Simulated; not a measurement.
# Moving the knobs of a GW run on CsH (rocksalt (001) film, 5 layers)

A base run on CsH (rocksalt (001) film, 5 layers), then changed inputs.

Program: an electronic-structure code. Level of theory: G0W0 on LDA, plane waves, PAW. Results are calculated unless marked as measured.

### Step 1. The structure

The cell holds 10 atoms: 5 Cs and 5 H. Cell: a = 4.509 Å, b = 4.509 Å, c = 47.400 Å, α = 90.0°, β = 90.0°, γ = 90.0°. It derives from CsH. Vacuum lies along c.

The structure was relaxed with LDA (ions only). The runs that relaxed it are not among those shown. Spin-orbit coupling is left out unless a step names it. The default PAW set here is soft_2. Its files were made with PBE. The Coulomb interaction is cut off across the vacuum.

### Step 2. The base run: 4×4×1 mesh, 660 empty bands, screening to 45 eV

Now the one-shot GW correction: screening in the RPA, then the self-energy of the levels asked for.

input.yaml

```yaml
crystal:
  lattice:
    - [4.5085128368, 0.0, 0.0]
    - [0.0, 4.5085128368, 0.0]
    - [0.0, 0.0, 47.4]
  atoms:
    - { symbol: Cs, position: [0.0, 0.0, 0.3722986079] }
    - { symbol: H, position: [0.5, 0.5, 0.3735148479] }
    - { symbol: Cs, position: [0.5, 0.5, 0.4362516392] }
    - { symbol: H, position: [0.0, 0.0, 0.4354455591] }
    - { symbol: Cs, position: [0.0, 0.0, 0.5] }
    - { symbol: H, position: [0.5, 0.5, 0.5] }
    - { symbol: Cs, position: [0.5, 0.5, 0.5637483608] }
    - { symbol: H, position: [0.0, 0.0, 0.5645544409] }
    - { symbol: Cs, position: [0.0, 0.0, 0.6277013921] }
    - { symbol: H, position: [0.5, 0.5, 0.6264851521] }
  periodic: [true, true, false]
kpoints:
  mp_grid: { grid: [4, 4, 1] }
hamiltonian:
  xc: lda
scf:
  occupations: { method: fixed }
  convergence: { dr2_threshold: 1.0e-10 }
gw:
  n_empty_bands: 660
  ecut_chi: 45.0
  qp_bands: [v3, c3]
  qp_kpoints: band_edges
  screening: { model: contour_deformation }
```

On the command line:

```
$ dft run input.yaml --threads 4 --pin off --max-ram 17510MiB --backend cpu --events-out ev --progress --plain --runs-dir out
```

Numbers of over 12 decimals in the logs are rounded to 6 here.

The program printed:

```text
Engine: dft, aarch64-unknown-linux-gnu
Pseudopotentials: kind: paw
Pseudopotential: Cs, paw, valence charge 9, recommended cutoff 420 eV (normal), Cs.paw
Pseudopotential: H, paw, valence charge 1, recommended cutoff 420 eV (normal), H.paw
Functional definition: SPW92
  exchange = slater_x
  correlation = pw_c
Crystal: 10 atoms, lattice volume = 963.485 Å³
Basis set: ecut = 420 eV, 18927 PW (Γ)
Bands: 35, of which v1, the nominal top of the filled ones, is band 25 counted from 1 (24 counted from 0)
Symmetry: 16 space group operations
Space group: P4/mmm (ITA 123), of the structure as read, at distance tolerance 9.9e-5 Å
k-points: 6 of 16
Non-local potential: Cs, projectors of the file, l = 0: 3, l = 1: 2, l = 2: 2, l = 3: 2
Non-local potential: H, projectors of the file, l = 0: 2, l = 1: 1
PAW form: soft (Blöchl's): semilocal exchange-correlation on the pseudo side does not see the compensation charge
PAW frozen core: Cs, regenerated for the run's functional, and the local potential with it (the file was generated under x = pbe(κ = 0.804, μ = 0.219515), c = pbe(β = 0.066725))
PAW one-centre angular grid: Cs, 194 points (default); XC on 64 Gauss nodes
PAW one-centre angular grid: H, 110 points (default); XC on 64 Gauss nodes
Initial density: superposition of atomic densities (neutral atoms: chi_scale 0, normalization atom), corrected by the library's trained network
Initial wavefunctions: pseudopotential atomic-orbital guess
Functional: x = slater, c = lda
SCF iter   1: F=—  HF=-27604.185665 eV  |F-HF|=—  |Δ(HF+E_count)|=         —  Δρ=4.39e-3  dr2=2.08e-1  ethr=1.77e-3  ⟨swp⟩=7.7  Hψ=1037  notcnv=0  defer=46
preconditioner: auto → Resta (q_TF=auto, 1.666 Å⁻¹)  ε∞=1.5  [insulator: Δε(μ)=1.645 eV  Ē_g=10.248 eV  n_scr=76 (ndim 8)  ℏωp=7.6 eV  f_vac=0.656  ε∞_Penn≈1.5  vacuum switching on, ρ_ref=7.6e-3 e/Å³]
SCF iter   2: F=—  HF=-27604.120101 eV  |F-HF|=—  |Δ(HF+E_count)|=   6.56e-2  Δρ=1.13e-3  dr2=1.10e-2  ethr=4.17e-4  ⟨swp⟩=3.2  Hψ=313  notcnv=0  defer=50
SCF iter   3: F=—  HF=-27604.119451 eV  |F-HF|=—  |Δ(HF+E_count)|=   6.49e-4  Δρ=2.77e-4  dr2=9.04e-4  ethr=2.20e-5  ⟨swp⟩=3.5  Hψ=394  notcnv=0  defer=50
SCF iter   4: F=—  HF=-27604.119615 eV  |F-HF|=—  |Δ(HF+E_count)|=   1.64e-4  Δρ=1.16e-4  dr2=2.14e-4  ethr=1.81e-6  ⟨swp⟩=5.5  Hψ=505  notcnv=0  defer=48
SCF iter   5: F=—  HF=-27604.119535 eV  |F-HF|=—  |Δ(HF+E_count)|=   8.03e-5  Δρ=2.50e-5  dr2=6.28e-6  ethr=4.28e-7  ⟨swp⟩=2.5  Hψ=343  notcnv=0  defer=47
SCF iter   6: F=—  HF=-27604.119534 eV  |F-HF|=—  |Δ(HF+E_count)|=   9.02e-7  Δρ=9.62e-6  dr2=1.79e-6  ethr=1.26e-8  ⟨swp⟩=2.7  Hψ=380  notcnv=0  defer=47
SCF iter   7: F=—  HF=-27604.119534 eV  |F-HF|=—  |Δ(HF+E_count)|=   4.47e-7  Δρ=2.62e-6  dr2=1.50e-7  ethr=3.58e-9  ⟨swp⟩=2.5  Hψ=358  notcnv=0  defer=46
[...]
NSCF: frozen V_eff on 6 k-points
G₀W₀ screening: q 1/6
[... further progress lines ...]
SCF converged after 10 iterations
Free energy (F): -27604.119534 eV
Harris-Foulkes:  -27604.119534 eV  (|F-HF|=2.55e-11)
Internal energy: -27604.119534 eV  (E = F + TS)
E sigma→0 (E₀):  -27604.119534 eV
Fermi energy:    -3.314176 eV
--- Per-component energies (eV) ---
  E_band       = -640.536027
  E_kinetic    = 774.451905
  E_local      = -77850.023962  (includes V_loc(G=0)·N_el)
  E_nonlocal   = 168.903619
  E_hartree    = 38536.552453
  E_xc         = -906.624427
  E_vxc        = -688.644351  (∫ρ·V_xc dr)
  E_paw        = -24516.402853  (= ΣΔE_a)
  E_vpaw       = -118.322091  (= ΣTr[D̂ρ^β])
  E_aug_tail   = -0.005068  (compensation charges beyond the density's cutoff)
  E_ewald      = 36187.676018
  E_core_change = 1.352781  (= ΣΔE_core)
  E_smearing   = -0.000000  (= −TS)
  E_closure    = 0.000000  (closes the sum)
  Σ components = -27604.119534   (vs F -27604.119534, Δ=0.00e0)
--- Band table (eV; the first three rows and the last of 6) ---
  k-point 0: bands = [... 21 lower, -4.7755, -4.6592, -4.4150, -4.3952, -0.7325 (-0.7339°), -0.7321 (-0.7334°), -0.6258 (-0.6258°), -0.2606 (-0.2606°), ... 6 higher]
  k-point 1: bands = [... 21 lower, -4.2561, -4.2539, -3.9756, -3.9157, -0.6931 (-0.6932°), -0.6284 (-0.6285°), -0.4671 (-0.4671°), -0.1975 (-0.1983°), ... 6 higher]
  k-point 2: bands = [... 21 lower, -3.8719, -3.6040, -3.4789, -3.3142, -1.3572, -1.3277, -0.8770, -0.8331, ... 6 higher]
  k-point 5: bands = [... 21 lower, -4.6163, -4.3291, -4.2161, -4.0591, -0.4288, -0.4288, -0.0096, -0.0096, ... 6 higher]
  ° read free of the cell's end (the report's vacuum.weakly_bound_levels)
--- G₀W₀: contour deformation, 6 samples at zero and on the imaginary axis and 1 off it, 16 q-points, 660 empty bands' worth ---
  eigenvalues of the whole cell's RPA ε∞ on this k-mesh (on a slab, of 1 + 4πα/V) = 1.2251, 1.7321, 1.7321; static W/v taken at q = 0 is 0.659031
  gw.qp_kpoints: band_edges: 6 of 6 stored k-points solved, in 2 passes; an edge of the gap read off the rows below is read off those points alone
    ik  band        ε_KS         Σx   Σc(E_QP)       V_xc       Z   E_QP_lin       E_QP  E_QP is
     0    23     -4.6592   -13.0588     2.4138    -9.5194  0.7215    -5.8567    -5.7848  root
     0    24     -4.4150   -13.0172     2.2882    -9.5831  0.7235    -5.6364    -5.5609  root
     0    25     -4.3952   -12.9522     2.1830    -9.6458  0.7259    -5.5923    -5.5185  root
     0    26     -0.7325    -1.2505    -1.3827    -3.1761  0.8747    -0.1829    -0.1896  root
     0    27     -0.7321    -1.2604    -1.3805    -3.1854  0.8742    -0.1808    -0.1876  root
     0    28     -0.6258    -3.3489    -3.3035    -7.8102  0.8071     0.5785     0.5320  root
     1    23     -4.2539   -13.3801     2.2655    -9.9954  0.7339    -5.4312    -5.3730  root
     1    24     -3.9756   -13.2726     2.1404    -9.9883  0.7351    -5.1820    -5.1195  root
[...]
5    25     -4.0591   -13.2084     2.2476    -9.8067  0.7274    -5.2829    -5.2132  root
     5    26     -0.4288    -3.5821    -3.3009    -8.0702  0.8066     0.8082     0.7584  root
     5    27     -0.4288    -3.5821    -3.3009    -8.0702  0.8066     0.8082     0.7584  root
     5    28     -0.0096    -3.7688    -3.2425    -8.2296  0.8027     1.2710     1.2086  root
```

The job ended after 7.2 min (4 threads of Arm Neoverse V2, shared host; peak memory 8.9 GiB).

This step gave:

```
bands summed                                 : 685
plane waves in the screening matrix          : 703
q-points in the mesh                         : 16
G0W0 gap on the mesh                         : 4.173 eV
k of the valence top                         : 0, -0.5, 0
k of the conduction bottom                   : 0, -0.5, 0
starting gap on the mesh                     : 1.957 eV
Z at the valence top                         : 0.7467
Z at the conduction bottom                   : 0.8177
least direct G0W0 gap on the computed points : 4.173 eV
```

The gap on the mesh goes from 1.96 eV to 4.17 eV, a correction of +2.22 eV. Between the two edge states, bare exchange in place of the xc potential would open the gap by 7.28 eV, and correlation takes back 5.06 eV.

### Step 3. Variant: fewer bands

input.yaml, as its differences from that of step 2:

```diff
@@ -18,3 +18,3 @@
 kpoints:
-  mp_grid: { grid: [4, 4, 1] }
+  mp_grid: { grid: [2, 2, 1] }
 hamiltonian:
@@ -23,6 +23,5 @@
   occupations: { method: fixed }
-  convergence: { dr2_threshold: 1.0e-10 }
 gw:
-  n_empty_bands: 660
-  ecut_chi: 45.0
+  n_empty_bands: 437
+  ecut_chi: 100
   qp_bands: [v3, c3]
```

The program printed:

```text
[...]
Crystal: 10 atoms, lattice volume = 963.485 Å³
Basis set: ecut = 420 eV, 18927 PW (Γ)
Bands: 35, of which v1, the nominal top of the filled ones, is band 25 counted from 1 (24 counted from 0)
Symmetry: 16 space group operations
[...]
k-points: 3 of 4
[...]
SCF iter   1: F=—  HF=-27603.892021 eV  |F-HF|=—  |Δ(HF+E_count)|=         —  Δρ=3.66e-3  dr2=1.39e-1  ethr=1.77e-3  ⟨swp⟩=11.7  Hψ=558  notcnv=0  defer=20
[...]
SCF iter   6: F=-27603.848426 eV  HF=-27603.848426 eV  |F-HF|=4.20e-8  |Δ(HF+E_count)|=   4.03e-7  Δρ=2.98e-6  dr2=7.37e-8  ethr=2.00e-10  ⟨swp⟩=61.3  Hψ=1268  notcnv=0
SCF 1 converged in 6 iterations: F = -27603.848426 eV  dr2 = 7.37e-8
[...]
NSCF: frozen V_eff on 3 k-points
G₀W₀ screening: q 1/3
[... further progress lines ...]
SCF converged after 6 iterations
Free energy (F): -27603.848426 eV
[...]
Internal energy: -27603.848426 eV  (E = F + TS)
E sigma→0 (E₀):  -27603.848426 eV
Fermi energy:    -3.245900 eV
[...]
--- Band table (eV) ---
  k-point 0: bands = [... 21 lower, -4.7251, -4.6004, -4.3580, -4.3385, -0.7226 (-0.7239°), -0.7218 (-0.7232°), -0.6080 (-0.6080°), -0.2443 (-0.2443°), ... 6 higher]
  k-point 1: bands = [... 21 lower, -3.8053, -3.5442, -3.4131, -3.2459, -1.3359, -1.3066, -0.8565, -0.8142, ... 6 higher]
  k-point 2: bands = [... 21 lower, -4.5535, -4.2733, -4.1546, -3.9962, -0.4103, -0.4103, 0.0079, 0.0079, ... 6 higher]
  ° read free of the cell's end (the report's vacuum.weakly_bound_levels)
[...]
bands read: the sum over 462 bands ends inside a degenerate multiplet in 1 slot, whose members it reads at an even weight; the widest, k=2: bands 462 to 463 (counted from 1) at 1/2 each
[...]
0    23     -4.6004   -12.9834     2.6281    -9.5163  0.6875    -5.4904    -5.4395  root
     0    24     -4.3580   -12.8753     2.4883    -9.5752  0.6864    -5.2259    -5.1699  root
     0    25     -4.3385   -12.7669     2.3640    -9.6356  0.6892    -5.1585    -5.1058  root
     0    26     -0.7226    -1.3226    -1.5056    -3.1649  0.8363    -0.3816    -0.3859  root
     0    27     -0.7218    -1.3287    -1.5034    -3.1735  0.8358    -0.3760    -0.3804  root
     0    28     -0.6080    -3.2522    -3.5714    -7.7947  0.7570     0.4204     0.3631  root
     1    23     -3.5442   -14.0589     2.3927   -10.8959  0.7099    -4.3465    -4.3145  root
     1    24     -3.4131   -13.7847     2.4647   -10.4362  0.6901    -4.3567    -4.2969  root
[...]
2    25     -3.9962   -13.1564     2.5177    -9.8057  0.6895    -4.8800    -4.8292  root
     2    26     -0.4103    -3.6070    -3.4671    -8.0603  0.7642     0.6329     0.5759  root
     2    27     -0.4103    -3.6070    -3.4671    -8.0603  0.7642     0.6329     0.5759  root
     2    28      0.0079    -3.7803    -3.4290    -8.2163  0.7565     1.0863     1.0148  root
```

The job ended after 3.9 min (4 threads; peak memory 4 GiB).

Against the base:

```
              setting   base  variant
                 mesh  4×4×1    2×2×1
          empty bands    660      437
screening cutoff (eV)   45.0      100
```

```
                                    quantity  variant   base
                    starting gap on the mesh    1.910  1.957
                        G0W0 gap on the mesh    3.599  4.173
least direct G0W0 gap on the computed points    3.599  4.173
                        Z at the valence top    0.701  0.747
                  Z at the conduction bottom    0.771  0.818
```

### Step 4. What came out

| Property | Result |
| --- | --- |
| base | 4.17 eV, 7.2 min |
| fewer bands | 3.60 eV, 3.9 min |

Fewer bands: the gap moves by −0.57 eV; such settings are too crude to quote. The variant differs from the base in mesh, empty bands and screening cutoff together, so the change can't be laid to one of them. All runs here use a coarse mesh and modest cutoffs; they test settings and are not final values. In a film the band edges may be surface states, so its gap need not approach the bulk's. At these cutoffs the gaps of films stand short of the band limit, often by tenths of an eV, while the trend with thickness is less touched. The mesh in the plane is coarse for a sheet; gap and any exciton binding can still move on denser ones. The many-body steps are scalar-relativistic: spin-orbit coupling is not in them.

[Paths, hosts, dates, memory and timing lines, banners, echoed tables and standing remarks are left out of the program output.]

[Logs are printed without paths, hosts, clocks, repeated set-up lines and the standing remarks that a program may print on its own settings, such as how far it seeks lower states.]

[Runs of the session that timed out or met a known fault of the program may be left out.]

[Cells called generated may have been cut or substituted from an entry of the Crystallography Open Database or the Materials Project.]

[Hosts, paths, dates, database ids (printed as entryN), source tags and the programs' standing remarks are cut or masked in the printed files.]
